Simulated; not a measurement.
# Ba on Al(100), ontop start, 2x2 cell: photoemission fingerprints, part 3 of 5

What would XPS and UPS show for Ba on Al(100), ontop start, 2x2 cell? Spin–orbit coupling is left out of the bands throughout.

DFT, PBE, plane-wave PAW, default files, scalar-relativistic.

So far, work function, upper face (eV): step 2 (the clean face) 4.27; step 3 (relaxation) 2.32.

## Step 4: Layer-resolved bands, DOS and potential

This is the main run. States are solved along the surface zone's path and weighed by where they lie along the normal, since photoemission sees the top layers. The cell holds 4 small cells, so the bands are unfolded.

Contents of input.yaml:

```yaml
crystal:
  lattice:
    - [5.713422792, 0.0, 0.0]
    - [0.0, 5.713422792, 0.0]
    - [0.0, 0.0, 26.13]
  atoms:
    - { symbol: Ba, position: [0.2509037271, 0.0, 0.7024188304] }
    - { symbol: Al, position: [-0.0062394312, 0.0, 0.593299824] }
    - { symbol: Al, position: [0.5059151254, 0.0, 0.5930594956] }
    - { symbol: Al, position: [0.0011466008, 0.5, 0.6060081484] }
    - { symbol: Al, position: [0.4980986433, 0.5, 0.6057541745] }
    - { symbol: Al, position: [0.2498796211, 0.2561010627, 0.5197706599] }
    - { symbol: Al, position: [0.7496520445, 0.2555232697, 0.5193481226] }
    - { symbol: Al, position: [0.2498796211, 0.7438989373, 0.5197706599] }
    - { symbol: Al, position: [0.7496520445, 0.7444767303, 0.5193481226] }
    - { symbol: Al, position: [0.0, 0.0, 0.441637964] }
    - { symbol: Al, position: [0.5, 0.0, 0.441637964] }
    - { symbol: Al, position: [0.0, 0.5, 0.441637964] }
    - { symbol: Al, position: [0.5, 0.5, 0.441637964] }
    - { symbol: Al, position: [0.25, 0.25, 0.364332185] }
    - { symbol: Al, position: [0.75, 0.25, 0.364332185] }
    - { symbol: Al, position: [0.25, 0.75, 0.364332185] }
    - { symbol: Al, position: [0.75, 0.75, 0.364332185] }
    - { symbol: Al, position: [0.0, 0.0, 0.287026406] }
    - { symbol: Al, position: [0.5, 0.0, 0.287026406] }
    - { symbol: Al, position: [0.0, 0.5, 0.287026406] }
    - { symbol: Al, position: [0.5, 0.5, 0.287026406] }
kpoints:
  mp_grid: { grid: [8, 8, 1] }
scf:
  occupations: { method: fermi_dirac, width: 0.05 }
  n_extra_bands: 24
hamiltonian:
  xc: pbe
  pseudopotentials: { kind: paw }
output:
  forces: true
  write_potential: true
  volumetric_format: []
  efg: { contact_densities: true }
  dos:
    projected:
      site_lists:
        adsorbate: [0]
        layer_1: [1, 2, 3, 4]
        layer_2: [5, 6, 7, 8]
        layer_3: [9, 10, 11, 12]
        other_layers: [13, 14, 15, 16, 17, 18, 19, 20]
    de: 0.05
    e_range: [-30, 12]
    method: { smearing: { sigma: 0.15, scheme: gaussian } }
  eigenstates:
    kpoints:
      - [0.0, 0.0, 0.0]
      - [-0.07142857, -0.07142857, 0.0]
      - [-0.14285714, -0.14285714, 0.0]
      - [-0.21428571, -0.21428571, 0.0]
      - [-0.28571429, -0.28571429, 0.0]
      - [-0.35714286, -0.35714286, 0.0]
      # [... 24 more points ...]
      - [0.0, -0.2, 0.0]
      - [0.0, -0.1, 0.0]
    e_range: [-8.0, 4.0]
    unfold:
      supercell_matrix: [[2, 0, 0], [0, 2, 0], [0, 0, 1]]
      layers:
        axis: 3
        edges: [0.133946, 0.345388, 0.446516, 0.542929, 0.654212, 0.855498]
efield:
  axis: 3
  dipole_correction: true
```

Launch:

```
$ dft run input.yaml --threads 4 --pin off --max-ram 12288MiB --backend cpu --events-out ev --progress --plain --runs-dir out
```

Numbers of over 12 decimals in the logs are rounded to 6 here.

Log:

```text
[...]
Ba: output.efg is read without spin–orbit coupling, which moves field gradients at and beside such atoms by some per cent and up to a factor of two; PAW files take it under magnetization.noncollinear and magnetization.spin_orbit
[...]
Crystal: 21 atoms, lattice volume = 852.967 Å³
Basis set: ecut = 420 eV, 16795 PW (Γ), exchange–correlation on 80×80×360 points (8 copies of the dense FFT grid, shifted against one another)
Bands: 59, of which v1, the nominal top of the filled ones, is band 35 counted from 1 (34 counted from 0)
Symmetry: 2 space group operations
[...]
k-points: 25 of 64 (time reversal used)
[...]
SCF iter   1: F=—  HF=-16696.510536 eV  |F-HF|=—  |Δ(HF+E_count)|=         —  Δρ=2.20e-3  dr2=2.31e0  ethr=1.77e-3  p=0.481 e·Å  D=1.02e-1 V/Å  ΔV_dip=-2.67 eV  dr2_dipole=1.22e0  V_vac-E_F(+/−)=1.52/4.19 eV  ⟨swp⟩=15.1  Hψ=13590  notcnv=0  defer=83
[...]
SCF iter   9: F=-16696.400923 eV  HF=-16696.400923 eV  |F-HF|=7.04e-8  |Δ(HF+E_count)|=   9.77e-8  Δρ=9.60e-7  dr2=6.25e-8  ethr=1.43e-10  p=0.358 e·Å  D=7.59e-2 V/Å  ΔV_dip=-1.98 eV  dr2_dipole=3.24e-8  V_vac-E_F(+/−)=2.34/4.33 eV  ⟨swp⟩=30.5  Hψ=15056  notcnv=0
[...]
SCF 1 converged in 9 iterations: F = -16696.400923 eV  dr2 = 6.25e-8
[...]
efield: sawtooth ramp at fractional position 0.9447 (kept from the solve that this one continues, or follows in the run), width 0.1000; the density the first Hamiltonian is built on has a dipole p = 0.358 e·Å; the dipole correction subtracts the counter field D = 7.59e-2 V/Å, which shifts the + side's vacuum level by -1.98 eV against the − side's; the planar-averaged density in the ramp window peaks in size at 5.4e-5 e/Å³
[...]
SCF converged after 9 iterations
Free energy (F): -16696.400923 eV
[...]
Internal energy: -16696.312442 eV  (E = F + TS)
E sigma→0 (E₀):  -16696.356682 eV
Entropy (-TS):   -0.088481 eV (-4.213 meV/atom)
Fermi energy:    1.765575 eV
Dipole field:    D = 0.076003 V/Å  (p = 0.358261 e·Å, saw-weighted, corrected)
Work function:   Φ+ = 2.3414 eV   Φ− = 4.3287 eV
[...]
--- Forces (eV/Å), atoms counted from 1 ---
  atom   1  Ba     0.00222343     0.00000000     0.06359674
  atom   2  Al     0.02174245     0.00000000    -0.07102103
  atom   3  Al    -0.02800306     0.00000000    -0.05197678
  atom   4  Al     0.00679091     0.00000000    -0.04922077
  atom   5  Al    -0.00482492     0.00000000    -0.03958610
  atom   6  Al    -0.00789570    -0.01343199     0.08803574
  atom   7  Al     0.01122241    -0.00565509     0.07418751
  atom   8  Al    -0.00789570     0.01343199     0.08803574
  atom   9  Al     0.01122241     0.00565509     0.07418751
  atom  10  Al    -0.01372085     0.00000000     0.09775087
  atom  11  Al     0.01178002     0.00000000     0.09546476
  atom  12  Al     0.03872054     0.00000000    -0.04483820
  atom  13  Al    -0.04101731     0.00000000    -0.04767151
  atom  14  Al    -0.00028125     0.03155232     0.04570087
  atom  15  Al     0.00025731     0.01450854     0.06385222
  atom  16  Al    -0.00028125    -0.03155232     0.04570087
  atom  17  Al     0.00025731    -0.01450854     0.06385222
  atom  18  Al    -0.03059899     0.00000000    -0.13547229
  atom  19  Al     0.03046597     0.00000000    -0.13628684
  atom  20  Al    -0.01338179     0.00000000    -0.11190880
  atom  21  Al     0.01321769     0.00000000    -0.11261487
  max |Σ_I F_I| component: 2.32e-4 eV/Å
--- PAW observables at the nuclei: V_zz in 10²¹ V/m², potentials from the cell's mean, atoms counted from 1 ---
  atom   1  Ba V_zz =    -3.367709   η = 0.2483   by run symmetry: allowed
            electrostatic potential = -9612.980991 V   contact ρ = 2065481.059239 e/Å³
  atom   2  Al V_zz =    -1.093607   η = 0.4442   by run symmetry: allowed
            electrostatic potential = -1222.692615 V   contact ρ = 10088.551810 e/Å³
  atom   3  Al V_zz =    -1.103021   η = 0.4242   by run symmetry: allowed
            electrostatic potential = -1222.701639 V   contact ρ = 10088.527924 e/Å³
  atom   4  Al V_zz =    +0.659866   η = 0.6759   by run symmetry: allowed
            electrostatic potential = -1222.090269 V   contact ρ = 10089.467246 e/Å³
  atom   5  Al V_zz =    +0.634536   η = 0.7220   by run symmetry: allowed
            electrostatic potential = -1222.095527 V   contact ρ = 10089.442989 e/Å³
  atom   6  Al V_zz =    -0.355747   η = 0.6766   by run symmetry: allowed
            electrostatic potential = -1222.254151 V   contact ρ = 10086.903887 e/Å³
  atom   7  Al V_zz =    -0.518179   η = 0.8004   by run symmetry: allowed
            electrostatic potential = -1222.235796 V   contact ρ = 10086.833851 e/Å³
  atom   8  Al V_zz =    -0.355747   η = 0.6766   by run symmetry: allowed
            electrostatic potential = -1222.254151 V   contact ρ = 10086.903887 e/Å³
  atom   9  Al V_zz =    -0.518179   η = 0.8004   by run symmetry: allowed
            electrostatic potential = -1222.235796 V   contact ρ = 10086.833851 e/Å³
  atom  10  Al V_zz =    +0.283245   η = 0.3701   by run symmetry: allowed
            electrostatic potential = -1222.332112 V   contact ρ = 10087.203671 e/Å³
  atom  11  Al V_zz =    +0.284761   η = 0.3623   by run symmetry: allowed
            electrostatic potential = -1222.332697 V   contact ρ = 10087.202589 e/Å³
  atom  12  Al V_zz =    +0.167124   η = 0.5855   by run symmetry: allowed
            electrostatic potential = -1222.354349 V   contact ρ = 10087.174791 e/Å³
  atom  13  Al V_zz =    +0.163585   η = 0.6206   by run symmetry: allowed
            electrostatic potential = -1222.355375 V   contact ρ = 10087.171187 e/Å³
  atom  14  Al V_zz =    -0.174641   η = 0.0207   by run symmetry: allowed
            electrostatic potential = -1222.290724 V   contact ρ = 10086.753888 e/Å³
  atom  15  Al V_zz =    -0.268752   η = 0.0263   by run symmetry: allowed
            electrostatic potential = -1222.291953 V   contact ρ = 10086.649078 e/Å³
  atom  16  Al V_zz =    -0.174641   η = 0.0207   by run symmetry: allowed
            electrostatic potential = -1222.290724 V   contact ρ = 10086.753888 e/Å³
  atom  17  Al V_zz =    -0.268752   η = 0.0263   by run symmetry: allowed
            electrostatic potential = -1222.291953 V   contact ρ = 10086.649078 e/Å³
  atom  18  Al V_zz =    +1.033433   η = 0.0261   by run symmetry: allowed
            electrostatic potential = -1222.300365 V   contact ρ = 10089.783386 e/Å³
  atom  19  Al V_zz =    +1.033052   η = 0.0242   by run symmetry: allowed
            electrostatic potential = -1222.300367 V   contact ρ = 10089.783107 e/Å³
  atom  20  Al V_zz =    +0.940105   η = 0.0837   by run symmetry: allowed
            electrostatic potential = -1222.314805 V   contact ρ = 10089.816980 e/Å³
  atom  21  Al V_zz =    +0.939180   η = 0.0856   by run symmetry: allowed
            electrostatic potential = -1222.314598 V   contact ρ = 10089.815545 e/Å³
--- Band table (eV; the first three rows and the last of 25) ---
  k-point 0: bands = [... 31 lower, 0.5713, 1.1962, 1.2217, 1.3945, 1.4024, 1.4637, 1.5162, 1.6774, ... 20 higher]
  k-point 1: bands = [... 31 lower, 0.9052, 0.9106, 1.1721, 1.2454, 1.3962, 1.5079, 1.9293, 2.1119, ... 20 higher]
  k-point 2: bands = [... 31 lower, 0.3068, 1.5256, 1.6191, 1.6247, 1.7601, 2.0077, 2.1289, 2.3111, ... 20 higher]
  k-point 24: bands = [... 31 lower, 1.6115, 2.1217, 2.1230, 2.1286, 2.1381, 2.6680, 2.6731, 2.6876, ... 20 higher]
```

Wall time 88 s (4 threads of Intel Xeon 6975P-C (Granite Rapids), shared host); peak memory 2.6 GiB.

Numbers from this step:

* free energy: -16696.4009 eV
* energy at zero smearing: -16696.3567 eV
* smearing term TS: 0.08848 eV
* Fermi energy: 1.766 eV
* share of occupied states in no projected shell: 0.018 of the occupied states in the window
* DOS at the Fermi level: 10.52 states/eV/cell
* work function, upper face: 2.342 eV
* work function, lower face: 4.327 eV

A(k,E), total over k along the path and E. Zero: Fermi level.

Ten even steps from '0' (0.01 eV⁻¹) to '9' (5.95 eV⁻¹), each cell a mean:
```
22331242343321212341111122221134422
44354512533211111322222111111284544
23554115244011111312311112233224332
64532253422321112243221132321117356
44421623340011121111120411122222544
13136253212100000141102022212101831
75743333100221112112111022220004337
54123513200001110001211200000141095
55352130020000000004321300002410425
63311210002100000121101001233002206
12424002000222122200332044320014051
54200100200000110000220011000240515
02120200020000000002020500004403140
00201020002200000220015001351022500
00212001000022222000011054200335000
00120201000000000000012400004341000
00011000210000000000200212451410000
00011020011000000012002244215100000
00002202001210001210020223550000000
00000000100012221000100132000000000
00000220110000000001102200000000000
00000002012000000021020000000000000
```
Columns: k along the path (Å⁻¹) from 0 to 3.75; rows upwards: E (eV) from -7.7 to 2.97.

A(k,E), top over k along the path and E. Zero: Fermi level.

Ten even steps from '0' (0.00 eV⁻¹) to '9' (1.05 eV⁻¹), each cell a mean:
```
43442354343332322453565232463136434
98644545544432333435444544225432599
23333244353234332234443223423333522
32333459835732325443765232341114223
12221221582255563336542512124331121
01011010139412212586212122212210100
10112001012897669630011021220002101
00000100100015663100110100000000000
00000000010000000001000000000100000
00000000001000000010000000000000000
00000001000111111100010000000000000
00000000000000000000000000000000000
00000000000000000000000000000000000
00000000000000000000000000000000000
00000000000000000000000000000000000
00000000000000000000000000000000000
00000000000000000000000000000000000
00000000000000000000000000000000000
00000000000000000000000000000000000
00000000000000000000000000000000000
00000000000000000000000000000000000
00000000000000000000000000000000000
```
Columns: k along the path (Å⁻¹) from 0 to 3.75; rows upwards: E (eV) from -7.7 to 2.97.

A(k,E), middle over k along the path and E. Zero: Fermi level.

Values in eV⁻¹, 12 rows by 16 columns, each cell a mean:
```
0.26 0.41 0.32 0.35 0.42 0.20 0.01 0.12 0.22 0.19 0.12 0.15 0.14 0.32 0.52 0.25
0.46 0.55 0.28 0.42 0.46 0.11 0.07 0.16 0.29 0.19 0.12 0.16 0.17 0.23 0.48 0.42
0.53 0.35 0.43 0.45 0.26 0.07 0.09 0.08 0.23 0.13 0.19 0.15 0.17 0.20 0.59 0.51
0.70 0.51 0.49 0.45 0.07 0.07 0.06 0.07 0.20 0.19 0.15 0.24 0.18 0.12 0.57 0.63
0.75 0.62 0.48 0.21 0.08 0.02 0.03 0.01 0.16 0.31 0.27 0.04 0.09 0.35 0.19 0.86
0.55 0.48 0.31 0.11 0.07 0.13 0.09 0.12 0.10 0.29 0.14 0.40 0.40 0.12 0.20 0.55
0.64 0.21 0.13 0.07 0.11 0.02 0.05 0.03 0.08 0.24 0.22 0.11 0.07 0.26 0.36 0.69
0.13 0.16 0.12 0.08 0.08 0.17 0.12 0.16 0.11 0.13 0.29 0.31 0.30 0.27 0.61 0.10
0.04 0.25 0.09 0.17 0.04 0.02 0.07 0.04 0.02 0.20 0.37 0.09 0.30 0.58 0.35 0.01
0.01 0.21 0.14 0.06 0.20 0.04 0.01 0.03 0.19 0.06 0.27 0.54 0.65 0.50 0.02 0.01
0.00 0.07 0.25 0.14 0.04 0.21 0.24 0.22 0.07 0.12 0.19 0.70 0.36 0.02 0.01 0.00
0.00 0.01 0.23 0.17 0.13 0.02 0.01 0.01 0.12 0.13 0.30 0.03 0.02 0.01 0.00 0.00
```
Columns: k along the path (Å⁻¹) from 0 to 3.75; rows upwards: E (eV) from -7.7 to 2.97.

A(k,E), bottom over k along the path and E. Zero: Fermi level.

Ten even steps from '_' (0.00 eV⁻¹) to '@' (1.33 eV⁻¹), each cell a mean:
```
..::==--__..==..------..__________::--..______::::::::::....==++==::..
====::++==++..::++..::..__________::::::::::::__....::..::--%%****--==
::==**++++....**..==::____..______::..::::____::::--::++++--::==----::
##++**----::**..--....::::..::::..::==--__....::++====::......====####
++++----..@@::::--::______........__..____::__++..........::::..++==++
..==..--%%::**--..__________________::..::__==__::::::..--..__..##++..
@@**@@++::::====______________________--::--::__::----::______==::--@@
**==....::**__::--____________________..----::--__________..==..__@@**
--++::**--..--__..--__________________====--..--________::==..__++::--
##--==......::____..==..__________..==......::____..::----..__--::..##
..::==..--____--______--==--::--==--____::====__====----____::++__**..
----..____..____--________..::..________--::__......______::**__**..--
__....--__::______--..______________..--__..__**________++++__==..::__
____::__..__--______::::..______..::::______**__....==##::__------____
____....::____::________::------::..______....__##**--____====--______
______::__--__....________________________::..**______..**--::________
______..::______::..____________________::____::::--++**..::..________
________::__--____::::______________..::____--..++++::..--____________
________..--__--____..::..______..::..____--__--..::----______________
________________::______..::::::..______::____..::..__________________
__________..--__..::__________________::..__--..______________________
______________--__..--______________--..__--__________________________
```
Columns: k along the path (Å⁻¹) from 0 to 3.75; rows upwards: E (eV) from -7.7 to 2.97.

Peaks of A(k,E) at the labelled points: for each region the eleven nearest the zero at most, each over 6 % of that point's highest, less those above the energy where the solved bands run out; weight and spread sum the levels within three half widths or 0.3 eV, so near peaks share levels. Peaks of the spectral function, the first 40 of 129 rows:

```csv
point,weight on,E (eV),A (1/eV),weight near the peak,rms spread of levels (eV)
M,total,-1.7,8.112,1.998,0.039
M,total,-1.24,6.52,1.99,0.044
M,total,-0.54,5.959,3.038,0.101
M,total,-0.36,7.995,4.014,0.169
M,total,-0.1,4.858,2.873,0.128
M,total,0.36,0.837,0.095,0.021
M,total,1,6.949,3.334,0.147
M,total,1.28,7.178,2.575,0.132
M,total,1.66,1.971,0.744,0.193
M,total,2.16,3.469,1.674,0.15
M,total,2.4,3.676,1.523,0.127
M,top,-0.56,0.177,0.086,0.115
M,top,-0.34,0.219,0.104,0.14
M,top,0.36,0.15,0.034,0.023
M,top,1.02,0.455,0.272,0.148
M,top,1.28,0.679,0.259,0.129
M,top,1.66,0.149,0.104,0.19
M,top,1.96,0.48,0.194,0.093
M,top,2.16,0.664,0.674,0.161
M,top,2.4,1.998,0.587,0.096
M,top,2.82,0.625,0.218,0.139
M,middle,-2.58,2.756,0.694,0.007
M,middle,-1.7,2.147,0.517,0.022
M,middle,-1.22,2.272,0.704,0.044
M,middle,-0.54,1.383,0.572,0.101
M,middle,-0.36,1.313,0.755,0.178
M,middle,-0.1,0.899,0.469,0.132
M,middle,1,1.17,0.621,0.146
M,middle,1.28,1.476,0.511,0.126
M,middle,1.66,0.426,0.133,0.152
M,middle,2.16,0.362,0.157,0.145
M,middle,2.4,0.365,0.145,0.126
M,bottom,-1.7,2.208,0.557,0.042
M,bottom,-1.26,0.925,0.255,0.043
M,bottom,-0.54,1.56,0.848,0.098
M,bottom,-0.36,2.346,1.174,0.17
M,bottom,-0.1,1.558,0.884,0.131
M,bottom,0.36,0.239,0.028,0.012
M,bottom,0.98,1.868,0.833,0.147
M,bottom,1.28,1.705,0.597,0.131
```

The DOS has structure finer than the step of the table below, so its rows give means over 1 eV, whole bins alone (the curve runs from -30.0 to 2.73 eV). Peaks (eV: height): total -14.5: 19.5, -1.5: 9.79, 1.3: 15.2, 2.5: 15.9; Al 3p -1.5: 7.03, -0.8: 7.45, 0.6: 6.98, 1.6: 7.89; Al 3s -4.0: 3.29, -2.9: 3.13, 1.7: 3.07, 2.5: 2.83; Ba 5d* 1.3: 5.08, 2.6: 6.12; Ba 6s -0.1: 0.885, 2.5: 0.279.

* holds the states left over by the projection beside any projected weight of its own. Table of DOS by E, zero at the Fermi level; means over each step; 7 of 8 lines; values in states/eV/cell:

```csv
E (eV),total,Al 3p,Al 3s,Ba 5d*,Ba 6s,Ba 6p,Ba 5s
-29,1.84,0.0578,0.00222,0,0.00194,0,1.78
-28,0,0,0,0,0,0,0
-27,0,0,0,0,0,0,0
-26,0,0,0,0,0,0,0
-25,0,0,0,0,0,0,0
-24,0,0,0,0,0,0,0
-23,0,0,0,0,0,0,0
-22,0,0,0,0,0,0,0
-21,0,0,0,0,0,0,0
-20,0,0,0,0,0,0,0
-19,0,0,0,0,0,0,0
-18,0,0,0,0,0,0,0
-17,0,0,0,0,0,0,0
-16,0,0,0,0,0,0,0
-15,3.46,0.0569,0.0120,0,0.00157,0,0
-14,2.54,0.0379,0.00735,0,0.00107,0,0
-13,0,0,0,0,0,0,0
-12,0,0,0,0,0,0,0
-11,0.359,0.0919,0.265,2.4e-4,9.7e-4,9.1e-5,0
-10,1.86,0.886,0.970,0.00216,0.00450,9.7e-4,0
-9,2.81,1.65,1.15,0.00522,0.00551,0.00207,0
-8,3.91,2.45,1.44,0.0104,0.0119,0.00479,0
-7,4.30,2.78,1.49,0.0165,0.00720,0.00448,0
-6,5.81,3.72,2.03,0.0327,0.0190,0.00830,0
-5,5.97,3.85,2.05,0.0478,0.0118,0.00743,0
-4,6.80,4.28,2.39,0.0893,0.0350,0.00953,0
-3,7.40,4.86,2.37,0.128,0.0342,0.0112,0
-2,8.65,6.11,2.25,0.188,0.0959,0.0116,0
-1,9.17,6.42,2.26,0.372,0.101,0.0105,0
0,10.2,6.14,2.34,0.994,0.760,0.00931,0
1,12.9,6.52,2.40,3.51,0.435,0.00854,0
2,13.8,6.53,2.57,4.45,0.204,0.00562,0
```

Sums over each group's atoms; a table of it gives point samples, which can step over narrow peaks. Table of DOS of the group by E, zero at the Fermi level; 7 of 12 lines; values in states/eV:

```csv
E (eV),other layers: Al 3p,layer 1: Al 3p,layer 3: Al 3p,layer 2: Al 3p,other layers: Al 3s,layer 1: Al 3s,layer 2: Al 3s
-16,0,0,0,0,0,0,0
-14,0,3.7e-4,0,1.3e-5,0,5.8e-5,2.1e-6
-12,0,0,0,0,0,0,0
-10,0.283,0.0780,0.235,0.162,0.300,0.0631,0.191
-8,1.20,0.336,0.582,0.827,0.695,0.366,0.340
-6,1.26,0.504,0.835,0.758,0.756,0.506,0.303
-4,2.03,1.09,1.07,1.06,1.20,0.743,0.531
-2,2.25,1.40,0.978,1.07,0.948,0.499,0.379
0,2.46,1.84,0.917,0.892,0.890,0.582,0.478
2,2.66,1.24,0.979,1.07,0.959,0.424,0.571
```

(Continued in part 4 of 5.)

[Logs are printed without paths, hosts, clocks, repeated set-up lines and the standing remarks that a program may print on its own settings, such as how far it seeks lower states.]

[Hosts, paths, dates, database ids (printed as entryN), source tags and the programs' standing remarks are cut or masked in the printed files.]

[Maps of the electrostatic potential energy from the program leave out the sawtooth potential of an applied field or a dipole correction, so their vacuum need not be flat; work functions include it.]
